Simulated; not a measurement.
# The stack of graphene under Cl-CC-Cl chair, shifted by two thirds of the diagonal under a gate

Wanted: Fermi level and gate voltage of the stack of graphene under Cl-CC-Cl chair, shifted by two thirds of the diagonal as it is charged.

Program: an electronic-structure code. Level of theory: plane-wave DFT, PBE-D3(BJ), built-in PAW. Results are calculated unless marked as measured.

**1. The starting structure**

The cell holds 6 atoms: 4 C and 2 Cl. Its edges and angles: a = 2.487 Å, b = 2.487 Å, c = 45.592 Å, α = 90.0°, β = 90.0°, γ = 120.0°. Regions: layer 1: graphene, 2 atoms (2 C); layer 2: Cl-CC-Cl chair, 4 atoms (2 Cl and 2 C). Vacuum lies along c.

**2. Relaxation**

The starting cell is a guess, so the in-plane lattice and the atoms are relaxed first, with the slab cut off from its images along the normal.

input.yaml

```yaml
crystal:
  lattice:
    - [2.4875, 0.0, 0.0]
    - [-1.24375, 2.1542381919, 0.0]
    - [0.0, 0.0, 45.591666668]
  atoms:
    - { symbol: C, position: [0.6666666667, 0.3333333333, 0.4200329007] }
    - { symbol: C, position: [0.3333333333, 0.6666666667, 0.4200329007] }
    - { symbol: Cl, position: [0.3333333333, 0.6666666667, 0.490769512] }
    - { symbol: C, position: [0.3333333333, 0.6666666667, 0.5298117346] }
    - { symbol: C, position: [0.0, 0.0, 0.5409248766] }
    - { symbol: Cl, position: [0.0, 0.0, 0.5799670993] }
  periodic: [true, true, false]
kpoints:
  mp_grid: { grid: [18, 18, 1] }
hamiltonian:
  xc: pbe
  dispersion: d3bj
scf:
  occupations: { method: fermi_dirac, width: 0.05 }
  convergence: { dr2_threshold: 1.0e-09 }
relax:
  f_tol: 0.004
  max_steps: 90
  cell: {}
output:
  write_potential: true
  write_density: true
  volumetric_format: npy
```

The run is started by

```console
$ dft run input.yaml --threads 4 --pin off --max-ram 12288MiB --backend cpu --events-out ev --progress --plain --runs-dir out
```

Numbers of over 12 decimals in the logs are rounded to 6 here.

The program printed:

```text
Warning: relax.cell: scf.convergence.dr2_threshold = 1e-9 eV is looser than the 2.00667731056e-10 eV advised for a relaxation that steers and ends on the stress (1e-10 eV for each atom of the cell: 6, times the square of relax.cell.stress_2d_tol = 0.05 N/m over 17.3 Å (the atoms' height at the walk's start and 5 Å past either face), 2.892e-2 GPa, over a crystal's default 0.05). What an SCF threshold leaves in a stress goes as its square root, and in the free energy as the threshold itself, and one threshold admits the most on a small cell: [figures from the program's tests cut] Set scf.convergence.dr2_threshold to 2.00667731056e-10 eV or tighter. [rest of the remark cut]
Engine: dft, aarch64-unknown-linux-gnu
Pseudopotentials: kind: paw
Pseudopotential: C, paw, valence charge 4, recommended cutoff 420 eV (normal), C.paw
Pseudopotential: Cl, paw, valence charge 7, recommended cutoff 420 eV (normal), Cl.paw
Functional definition: PBE
  parameter kappa = 0.804
  parameter beta = 0.066725
  exchange = pbe_x(kappa = kappa, mu = beta*pi^2/3)
  correlation = pbe_c(beta = beta)
Crystal: 6 atoms, lattice volume = 244.311 Å³
Basis set: ecut = 420 eV, 4587 PW (Γ), exchange–correlation on 36×36×640 points (8 copies of the dense FFT grid, shifted against one another)
Bands: 21, of which v1, the nominal top of the filled ones, is band 15 counted from 1 (14 counted from 0)
Symmetry: 6 space group operations
Space group: P3m1 (ITA 156), of the structure as read, at distance tolerance 6.3e-5 Å
k-points: 37 of 324 (time reversal used)
Non-local potential: C, projectors of the file, l = 0: 2, l = 1: 2, l = 2: 1
Non-local potential: Cl, projectors of the file, l = 0: 2, l = 1: 2, l = 2: 2
PAW form: soft (Blöchl's): semilocal exchange-correlation on the pseudo side does not see the compensation charge
PAW one-centre angular grid: C, 110 points (default); XC on 64 Gauss nodes
PAW one-centre angular grid: Cl, 110 points (default); XC on 64 Gauss nodes
Initial density: superposition of atomic densities (neutral atoms: chi_scale 0, normalization atom), corrected by the library's trained network
Initial wavefunctions: pseudopotential atomic-orbital guess
Functional: x = pbe(κ = 0.804, μ = 0.219515), c = pbe(β = 0.066725)
SCF iter   1: F=—  HF=-3157.968083 eV  |F-HF|=—  |Δ(HF+E_count)|=         —  Δρ=7.62e-3  dr2=1.01e0  ethr=1.77e-3  ⟨swp⟩=16.0  Hψ=7961  notcnv=0  defer=8
preconditioner: auto → LDOS  [insulator: Δε(μ)=0.219 eV  Ē_g=13.701 eV  σ=0.050 eV  W_gap=0.67  n_scr=26 (ndim 8)  ℏωp=13.0 eV  f_vac=0.752  D(μ)=0.60/eV (n_scr^D=8)  ε∞_Penn≈1.9  β→1.0]
SCF iter   2: F=—  HF=-3157.979100 eV  |F-HF|=—  |Δ(HF+E_count)|=   1.10e-2  Δρ=8.26e-3  dr2=1.84e0  ethr=1.77e-3  ⟨swp⟩=4.5  Hψ=1901  notcnv=0  defer=43
SCF iter   3: F=—  HF=-3157.856044 eV  |F-HF|=—  |Δ(HF+E_count)|=   1.23e-1  Δρ=1.16e-3  dr2=1.44e-2  ethr=1.77e-3  ⟨swp⟩=3.3  Hψ=1571  notcnv=0  defer=40
SCF iter   4: F=—  HF=-3157.855810 eV  |F-HF|=—  |Δ(HF+E_count)|=   2.34e-4  Δρ=5.23e-4  dr2=6.81e-3  ethr=4.80e-5  ⟨swp⟩=4.1  Hψ=2140  notcnv=0  defer=41
SCF iter   5: F=—  HF=-3157.855522 eV  |F-HF|=—  |Δ(HF+E_count)|=   2.88e-4  Δρ=1.99e-4  dr2=1.15e-3  ethr=2.27e-5  ⟨swp⟩=2.4  Hψ=998  notcnv=0  defer=41
SCF iter   6: F=—  HF=-3157.855503 eV  |F-HF|=—  |Δ(HF+E_count)|=   1.81e-5  Δρ=5.61e-5  dr2=2.76e-5  ethr=3.85e-6  ⟨swp⟩=2.2  Hψ=1152  notcnv=0  defer=41
SCF iter   7: F=—  HF=-3157.855507 eV  |F-HF|=—  |Δ(HF+E_count)|=   3.36e-6  Δρ=2.21e-5  dr2=5.19e-6  ethr=9.19e-8  ⟨swp⟩=3.3  Hψ=1706  notcnv=0  defer=41
SCF iter   8: F=—  HF=-3157.855509 eV  |F-HF|=—  |Δ(HF+E_count)|=   2.35e-6  Δρ=7.39e-6  dr2=2.01e-7  ethr=1.73e-8  ⟨swp⟩=3.1  Hψ=1409  notcnv=0  defer=41
SCF iter   9: F=—  HF=-3157.855493 eV  |F-HF|=—  |Δ(HF+E_count)|=   1.62e-5  Δρ=2.25e-6  dr2=3.45e-8  ethr=6.70e-10  ⟨swp⟩=3.3  Hψ=1720  notcnv=0  defer=41
SCF iter  10: F=—  HF=-3157.855493 eV  |F-HF|=—  |Δ(HF+E_count)|=   3.17e-8  Δρ=7.56e-7  dr2=3.94e-9  ethr=1.15e-10  ⟨swp⟩=3.2  Hψ=1519  notcnv=0  defer=41
SCF iter  11: F=-3157.855493 eV  HF=-3157.855493 eV  |F-HF|=1.80e-9  |Δ(HF+E_count)|=   1.55e-8  Δρ=1.78e-7  dr2=1.61e-10  ethr=3.33e-12  ⟨swp⟩=12.1  Hψ=6502  notcnv=0
SCF 1 converged in 11 iterations: F = -3157.855493 eV  dr2 = 1.61e-10
  greatest PAW one-centre occupation: 0.926 electrons in one spin orbital (limit 2), on the Cl atom at site 2 (counted from 0), in its partial waves of l = 0
relax step   1: F+E_penalty+E_count = -3157.85549302 eV  Δ(F+E_penalty+E_count) = +0.000e0 eV  max|allowed force component| = 2.213e0 eV/Å  Δτ_max = 0.0000 Å  P = +53.921 N/m  Ω = 244.311 Å³  fix = [c, alpha, beta]  reactions: c +0.000 N/m  (11 SCF iters, accepted)
Crystal: 6 atoms, lattice volume = 264.493 Å³
Basis set: ecut = 420 eV, 5283 PW (Γ), exchange–correlation on 36×36×640 points (8 copies of the dense FFT grid, shifted against one another)
Initial density: handed on by an earlier stage of this run
Initial wavefunctions: those handed on with the density
SCF iter   1: F=—  HF=-3159.207534 eV  |F-HF|=—  |Δ(HF+E_count)|=         —  Δρ=2.20e-2  dr2=1.29e0  ethr=3.10e-3  ⟨swp⟩=16.2  Hψ=6598  notcnv=0  defer=3
preconditioner: auto → LDOS  [metal: Δε(μ)=0.024 eV  Ē_g=13.451 eV  σ=0.050 eV  W_gap=0.12  n_scr=26 (ndim 8)  ℏωp=12.5 eV  f_vac=0.745  D(μ)=1.05/eV (n_scr^D=12)  β→1.0]
SCF iter   2: F=—  HF=-3159.251115 eV  |F-HF|=—  |Δ(HF+E_count)|=   4.36e-2  Δρ=1.19e-2  dr2=1.37e0  ethr=3.10e-3  ⟨swp⟩=4.3  Hψ=2254  notcnv=0  defer=50
SCF iter   3: F=—  HF=-3158.871666 eV  |F-HF|=—  |Δ(HF+E_count)|=   3.79e-1  Δρ=2.38e-3  dr2=2.73e-2  ethr=3.10e-3  ⟨swp⟩=4.1  Hψ=1930  notcnv=0  defer=49
SCF iter   4: F=—  HF=-3158.874272 eV  |F-HF|=—  |Δ(HF+E_count)|=   2.61e-3  Δρ=1.86e-3  dr2=2.23e-1  ethr=9.09e-5  ⟨swp⟩=4.5  Hψ=2238  notcnv=0  defer=46
SCF iter   5: F=—  HF=-3158.867330 eV  |F-HF|=—  |Δ(HF+E_count)|=   6.94e-3  Δρ=5.47e-4  dr2=8.57e-3  ethr=9.09e-5  ⟨swp⟩=3.0  Hψ=1158  notcnv=0  defer=45
SCF iter   6: F=—  HF=-3158.866993 eV  |F-HF|=—  |Δ(HF+E_count)|=   3.36e-4  Δρ=2.95e-4  dr2=4.30e-3  ethr=2.86e-5  ⟨swp⟩=2.4  Hψ=1221  notcnv=0  defer=44
SCF iter   7: F=—  HF=-3158.866844 eV  |F-HF|=—  |Δ(HF+E_count)|=   1.49e-4  Δρ=1.25e-4  dr2=9.37e-4  ethr=1.43e-5  ⟨swp⟩=1.4  Hψ=815  notcnv=0  defer=44
SCF iter   8: F=—  HF=-3158.866824 eV  |F-HF|=—  |Δ(HF+E_count)|=   2.07e-5  Δρ=2.97e-5  dr2=2.18e-5  ethr=3.12e-6  ⟨swp⟩=2.0  Hψ=960  notcnv=0  defer=44
SCF iter   9: F=—  HF=-3158.866830 eV  |F-HF|=—  |Δ(HF+E_count)|=   6.49e-6  Δρ=2.02e-5  dr2=3.09e-6  ethr=7.26e-8  ⟨swp⟩=2.8  Hψ=1414  notcnv=0  defer=44
[...]
relax step  10: F+E_penalty+E_count = -3159.17272432 eV  Δ(F+E_penalty+E_count) = -4.027e-4 eV  max|allowed force component| = 1.851e-2 eV/Å  Δτ_max = 0.0023 Å  P = -0.061 N/m  Ω = 285.113 Å³  energy of the carried Pulay correction = -6.842e-4 eV  fix = [c, alpha, beta]  reactions: c -0.000 N/m  (8 SCF iters, accepted)
relax step  11: F+E_penalty+E_count = -3159.17277353 eV  Δ(F+E_penalty+E_count) = -4.921e-5 eV  max|allowed force component| = 4.024e-3 eV/Å  Δτ_max = 0.0020 Å  P = -0.005 N/m  Ω = 285.050 Å³  energy of the carried Pulay correction = -6.507e-4 eV  fix = [c, alpha, beta]  reactions: c -0.000 N/m  (7 SCF iters, accepted)
relax step  12: F+E_penalty+E_count = -3159.17277528 eV  Δ(F+E_penalty+E_count) = -1.750e-6 eV  max|allowed force component| = 2.911e-4 eV/Å  Δτ_max = 0.0001 Å  P = -0.001 N/m  Ω = 285.048 Å³  energy of the carried Pulay correction = -6.495e-4 eV  fix = [c, alpha, beta]  reactions: c -0.000 N/m  (5 SCF iters, accepted)
iter 1 solved again at ethr=1.40e-6 eV; its pass at ethr=3.10e-3 eV (dr2=4.19e-4 eV) is discarded
SCF iter   1: F=—  HF=-3159.173337 eV  |F-HF|=—  |Δ(HF+E_count)|=         —  Δρ=1.15e-5  dr2=7.27e-8  ethr=1.40e-6  ⟨swp⟩=4.5  Hψ=10069  notcnv=0
eigensolver tolerance schedule: the retry pair's looser diagonalisation over-reported the residual by 5757.47 of it (diagonalisation noise at an unbounded share of the residual, at the tolerance the schedule requests for it); recorded, not acted on — ethr = c·dr2/N_el stays at c = 1.0e-1
preconditioner: auto → LDOS  [metal: Δε(μ)=0.078 eV  Ē_g=13.036 eV  σ=0.050 eV  W_gap=0.34  n_scr=26 (ndim 8)  ℏωp=12.0 eV  f_vac=0.759  D(μ)=0.71/eV (n_scr^D=8)  β→1.0]
SCF iter   2: F=—  HF=-3159.173377 eV  |F-HF|=—  |Δ(HF+E_count)|=   3.99e-5  Δρ=4.33e-6  dr2=4.27e-8  ethr=2.42e-10  ⟨swp⟩=5.6  Hψ=3230  notcnv=0
SCF iter   3: F=—  HF=-3159.173377 eV  |F-HF|=—  |Δ(HF+E_count)|=   3.91e-7  Δρ=1.42e-6  dr2=4.30e-9  ethr=1.42e-10  ⟨swp⟩=2.8  Hψ=1401  notcnv=0
SCF iter   4: F=—  HF=-3159.173377 eV  |F-HF|=—  |Δ(HF+E_count)|=   3.71e-7  Δρ=8.89e-7  dr2=8.04e-9  ethr=1.43e-11  ⟨swp⟩=3.2  Hψ=1711  notcnv=0
iter 5 met the thresholds in force, and the SCF goes on: an eigenvalue changes by 5.03 meV, over its tolerance of 1.07 meV (output.eigenvalues, Limitations)
SCF iter   5: F=-3159.173377 eV  HF=-3159.173377 eV  |F-HF|=1.80e-8  |Δ(HF+E_count)|=   1.45e-8  Δρ=1.53e-7  dr2=1.20e-10  ethr=3.33e-12  ⟨swp⟩=15.6  Hψ=7958  notcnv=0
iter 6 met the thresholds in force, and the SCF goes on: an eigenvalue changes by 3.25 meV, over its tolerance of 1.03 meV (output.eigenvalues, Limitations)
SCF iter   6: F=-3159.173377 eV  HF=-3159.173377 eV  |F-HF|=9.30e-9  |Δ(HF+E_count)|=   8.62e-9  Δρ=6.70e-8  dr2=1.86e-11  ethr=1.00e-12  ⟨swp⟩=8.0  Hψ=5243  notcnv=0
Mixer restart at iter 6: flushing history
SCF iter   7: F=-3159.173377 eV  HF=-3159.173377 eV  |F-HF|=2.31e-9  |Δ(HF+E_count)|=   9.47e-9  Δρ=1.91e-7  dr2=2.35e-9  ethr=1.00e-12  ⟨swp⟩=2.0  Hψ=940  notcnv=0  κ⁻¹=1.0e0(r=1)
SCF iter   8: F=-3159.173377 eV  HF=-3159.173377 eV  |F-HF|=4.80e-10  |Δ(HF+E_count)|=  5.55e-11  Δρ=9.42e-8  dr2=3.94e-10  ethr=1.00e-12  ⟨swp⟩=8.5  Hψ=4979  notcnv=0
SCF 13 converged in 8 iterations: F = -3159.173377 eV  dr2 = 3.94e-10
relax step  13: F+E_penalty+E_count = -3159.17337708 eV  Δ(F+E_penalty+E_count) = -6.018e-4 eV  max|allowed force component| = 2.924e-4 eV/Å  Δτ_max = 0.0000 Å  P = +0.005 N/m  Ω = 285.048 Å³  fix = [c, alpha, beta]  reactions: c +0.000 N/m  stress off target by 4.69e-3 N/m on what of the cell is left free  SCF on the basis re-selected at this cell (its energy is not comparable with the rows above)  (8 SCF iters)
basis re-selected at this cell: Δ(F+E_penalty+E_count) = -6.018e-4 eV, ΔP = +0.005 N/m vs the last step (what re-selecting the basis moved, of the pressure what is left beyond the Pulay correction that the steps carried, after the strain that the cell walked since its last selection, with what the two solves' SCF thresholds leave and, on support functions, any second-order correction that the steps lacked; it is no m [...]
WARN: The output density's exchange-correlation potential varies sharply where the density is thin. Do not read a vacuum level from v_tot or v_xc, or from such a field of the output density. On a cell that repeats whose density bears no net charge and no dipole along the vacuum's axis use v_es (v_loc + v_h of the components); under efield.dipole_correction with no amplitude use v_es + v_field, which holds any externa [...]
SCF converged after 8 iterations
an eigenvalue changed by more than its tolerance at an iteration that met the thresholds in force, so the SCF went on 2 times, its first undamped step at iteration 6: the last check found none over its tolerance
Free energy (F): -3159.173377 eV
Harris-Foulkes:  -3159.173377 eV  (|F-HF|=4.80e-10)
Internal energy: -3159.167698 eV  (E = F + TS)
E sigma→0 (E₀):  -3159.170538 eV
Entropy (-TS):   -0.005679 eV (-0.946 meV/atom)
Fermi energy:    -3.443889 eV
--- Per-component energies (eV) ---
  E_band       = -386.442153
  E_kinetic    = 679.232093
  E_local      = -108669.286414  (includes V_loc(G=0)·N_el)
  E_nonlocal   = 162.392330
  E_hartree    = 53969.999007
  E_xc         = -405.197324
  E_vxc        = -480.896885  (∫ρ·V_xc dr)
  E_paw        = -1713.572330  (= ΣΔE_a)
  E_vpaw       = -17.882034  (= ΣTr[D̂ρ^β])
  E_aug_tail   = 0.000214  (compensation charges beyond the density's cutoff)
  E_ewald      = 52818.313016
  E_disp       = -1.048289  (pairwise vdW)
  E_smearing   = -0.005679  (= −TS)
  E_closure    = 0.000000  (closes the sum)
  Σ components = -3159.173377   (vs F -3159.173377, Δ=0.00e0)
--- Forces (eV/Å), atoms counted from 1 ---
  atom   1  C      0.00000000    -0.00000000     0.00023071
  atom   2  C     -0.00000000     0.00000000    -0.00029143
  atom   3  Cl    -0.00000000     0.00000000    -0.00000381
  atom   4  C      0.00000000    -0.00000000    -0.00014097
  atom   5  C     -0.00000000     0.00000000     0.00018813
  atom   6  Cl     0.00000000     0.00000000     0.00002331
  max |Σ_I F_I| component: 5.94e-6 eV/Å
--- 2D stress c σ (N/m, compression-positive) ---
        0.004693      -0.000000      -0.000000
       -0.000000       0.004693      -0.000000
       -0.000000      -0.000000       0.000000
  P = ½ c Tr σ = 0.0047 N/m
--- Band table (eV; the first three rows and the last of 37) ---
  k-point 0: bands = [... 11 lower, -4.3481, -4.3481, -3.3737, -3.2833, -3.2833, -1.2713, -0.6702, -0.1749, ... 2 higher]
  k-point 1: bands = [... 11 lower, -4.6738, -4.3971, -3.6208, -3.3541, -3.2728, -1.1809, -0.5835, -0.0823, ... 2 higher]
  k-point 2: bands = [... 11 lower, -5.4942, -4.5489, -4.4313, -3.5513, -3.0804, -0.9787, -0.3602, -0.0602, ... 2 higher]
  k-point 36: bands = [... 11 lower, -9.3254, -9.2651, -9.2227, -4.1544, -4.1378, -0.2375, 0.0575, 0.8750, ... 2 higher]
  the weakly bound empty levels are not read free of the cell's end (no_gap_told)
--- Relaxed structure (11 steps of the walk, 11 accepted, 2 SCFs on fresh bases) ---
  F+E_penalty+E_count = -3159.17337708 eV   max|allowed force component| = 2.924e-4 eV/Å   (the final SCF, on the basis selected at the relaxed cell)
  cell:  # Å, volume = 285.0477 Å³
    - [2.686895, 7.37910152595526e-18, 0]
    - [-1.343448, 2.326919, 0]
    - [0, 0, 45.591666668]
  atoms:
    - { symbol: C, position: [0.666667, 0.333333, 0.421023] }
    - { symbol: C, position: [0.333333, 0.666667, 0.421026] }
    - { symbol: Cl, position: [0.333333, 0.666667, 0.491071] }
    - { symbol: C, position: [0.333333, 0.666667, 0.529475] }
    - { symbol: C, position: [-1.3797740520191918e-17, -2.1587669922548882e-17, 0.540206] }
    - { symbol: Cl, position: [-1.4837376029123207e-17, -2.1587669922548885e-17, 0.578738] }
```

Run time: 73 s. Hardware: 4 threads of Arm Neoverse V1, shared host; peak memory 0.64 GiB.

Relaxation path:

```
step  energy less that of the first step (eV)  largest force component (eV/Å)  volume (Å³)
   1                                   0.0000                          2.2125       244.31
   2                                  -1.0113                          0.5707       264.49
   3                                  -1.2133                          0.4817       276.70
   4                                  -1.2301                          0.5398       280.31
   5                                  -1.2640                          0.1932       284.15
   6                                  -1.2667                          0.0826       284.02
   7                                  -1.2671                          0.0021       283.75
   8                                  -1.2671                          0.0030       283.80
  9*                                  -1.3168                          0.0134       283.80
  10                                  -1.3172                          0.0185       285.11
  11                                  -1.3173                          0.0040       285.05
  12                                  -1.3173                          0.0003       285.05
 13*                                  -1.3179                          0.0003       285.05
```

Relaxation steps marked * repeat the geometry before them on a plane-wave basis chosen anew for their cell, so energy and pressure can jump there.

Forces are held to the 6 operations that the run works with; a distortion that breaks them can't arise in this run.

```
cell as run  before  after  change
      a (Å)   2.487  2.687  +8.0 %
      b (Å)   2.487  2.687  +8.0 %
```

The atoms that moved most (Å, along periodic axes as changes of fractional coordinates times the final cell, across vacuum about the mean position):

```
atom     dx     dy      dz  length
 Cl6  0.000  0.000  -0.056   0.056
  C2  0.000  0.000   0.045   0.045
  C1  0.000  0.000   0.045   0.045
  C5  0.000  0.000  -0.033   0.033
  C4  0.000  0.000  -0.015   0.015
 Cl3  0.000  0.000   0.014   0.014
```

The relaxed structure:

```xyz
6
Lattice="2.6869 0.0000 0.0000 -1.3434 2.3269 0.0000 0.0000 0.0000 45.5917" Properties=species:S:1:pos:R:3
C     1.3434    0.7756   19.1951
C     0.0000    1.5513   19.1953
Cl    0.0000    1.5513   22.3887
C     0.0000    1.5513   24.1397
C     0.0000    0.0000   24.6289
Cl    0.0000    0.0000   26.3856
```

This step gave:

```yaml
energy_at_zero_smearing: -3159.1705 eV
```

The lattice constant a goes from 2.487 to 2.687 Å.

(Part 1 of 4 ends here.)

[Logs are printed without paths, hosts, clocks, repeated set-up lines and the standing remarks that a program may print on its own settings, such as how far it seeks lower states.]

[Hosts, paths, dates, database ids (printed as entryN), source tags and the programs' standing remarks are cut or masked in the printed files.]

[Maps of the electrostatic potential energy from the program leave out the sawtooth potential of an applied field or a dipole correction, so their vacuum need not be flat; planar profiles and work functions include it.]
